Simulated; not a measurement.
Computed results, one entry a study.

```
! title: Simulated STM of 1T-FeClI, 2 layers, AB
! method: plane-wave DFT, PBE-D3(BJ), built-in PAW; Tersoff-Hamann images (and 1 further level or step)
! program: unnamed code
! settings of one run: cutoff 420 eV, 18×18×1 k-mesh, smearing width 0.05 eV, collinear spin, surface 1T-FeClI, 2 layers, AB, biases (-1.2, -2, -2.8, 1.2, 2, 2.8) V, heights (3, 4.5) Å, starting moments 0.19 3.38 0.12 -0.2 -3.41 -0.13 μB
! cost: 4 runs, 6.2 min in all on 4 threads of Arm Neoverse V2, shared host (the runs of this entry)
! notes: The run is spin-polarised, with a total moment of -0.05 μB a cell (absolute 8.02). The program’s warnings: dispersion switch in reach, published levels not confirmed and xc potential rough in thin density. Spin-orbit coupling is left out, which matters for the bands of elements this heavy.
! work function: 5.40 eV
! filled states, sample bias -1.2 V, setpoint the mean density at 3 Å: corrugation 0.44 Å, highest over Cl
! filled states, sample bias -1.2 V, setpoint the mean density at 4.5 Å: corrugation 0.19 Å, highest over Cl
! filled states, sample bias -2 V, setpoint the mean density at 3 Å: corrugation 0.43 Å, highest over Cl
! filled states, sample bias -2 V, setpoint the mean density at 4.5 Å: corrugation 0.19 Å, highest over Cl
! filled states, sample bias -2.8 V, setpoint the mean density at 3 Å: corrugation 0.45 Å, highest over Cl
! filled states, sample bias -2.8 V, setpoint the mean density at 4.5 Å: corrugation 0.17 Å, highest over Cl
! empty states, sample bias +1.2 V, setpoint the mean density at 3 Å: corrugation 0.40 Å, highest over Cl
! empty states, sample bias +1.2 V, setpoint the mean density at 4.5 Å: corrugation 0.13 Å, highest over Cl
! empty states, sample bias +2 V, setpoint the mean density at 3 Å: corrugation 0.30 Å, highest over Cl
! empty states, sample bias +2 V, setpoint the mean density at 4.5 Å: corrugation 0.089 Å, highest over Cl
! empty states, sample bias +2.8 V, setpoint the mean density at 3 Å: corrugation 0.29 Å, highest over Cl
! empty states, sample bias +2.8 V, setpoint the mean density at 4.5 Å: corrugation 0.087 Å, highest over Cl
CELL_PARAMETERS angstrom
3.74836 0.00000 0.00000
-1.87418 3.24617 0.00000
0.00000 0.00000 26.21179
ATOMIC_POSITIONS crystal
I 0.66667 0.33333 0.32428
Fe 0.00000 0.00000 0.38994
Cl 0.33333 0.66667 0.43830
I 0.00000 0.00000 0.56154
Fe 0.33333 0.66667 0.62727
Cl 0.66667 0.33333 0.67572
```

[Logs are printed without paths, hosts, clocks, repeated set-up lines and the standing remarks that a program may print on its own settings, such as how far it seeks lower states.]

[Hosts, paths, dates, database ids (printed as entryN), source tags and the programs' standing remarks are cut or masked in the printed files.]
